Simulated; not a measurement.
Records of electronic-structure calculations.

```
! title: Nd3AsPb, from a guessed structure to a relaxed one
! method: DFT, PBE, plane-wave PAW, default files, scalar-relativistic, ferromagnetic start, cell and ions relaxed at zero pressure (and 1 further level or step)
! program: unnamed code
! settings of one run: cutoff 420 eV, 5×5×5 k-mesh, Fermi-Dirac occupations, smearing width 0.05 eV, collinear spin, starting moments 0 3 3 3 0 μB
! cost: 2 runs, 2.2 min in all on 4 threads of Intel Xeon 6975P-C (Granite Rapids), shared host (the runs of this entry)
! notes: In doubt: a part-filled 4f shell, where there is one, can sit in one of many states, so energies may not be the lowest and differences between runs may mislead; derivatives with an open 4f shell can jump between states, which bears on forces and vibrations. The run is spin-polarised, with a total moment of 11.01 μB a cell (absolute 11.46). The program’s warnings: given moment on shells. The f shell may be open and has no Hubbard U, so its place in energy and the volume are uncertain. Bands cross the Fermi level, so it is a metal or semimetal at this level. Semilocal functionals can close a small real gap, so this isn’t settled for compounds with anions. [rest of the remark cut]
! space group, relaxed: Pm-3m
! conventional cell: a = 5.652, b = 5.652, c = 5.652 Å; α = 90.0°, β = 90.0°, γ = 90.0°
! volume per atom: 36.11 Å³ (guess 27.51)
! total moment: 11.01 μB in the cell of 5 atoms
CELL_PARAMETERS angstrom
5.65219 0.00000 0.00000
0.00000 5.65219 0.00000
0.00000 0.00000 5.65219
ATOMIC_POSITIONS crystal
Pb 0.00000 0.00000 0.00000
Nd 0.00000 0.50000 0.50000
Nd 0.50000 0.00000 0.50000
Nd 0.50000 0.50000 0.00000
As 0.50000 0.50000 0.50000
```

[Logs are printed without paths, hosts, clocks, repeated set-up lines and the standing remarks that a program may print on its own settings, such as how far it seeks lower states.]

[Hosts, paths, dates, database ids (printed as entryN), source tags and the programs' standing remarks are cut or masked in the printed files.]
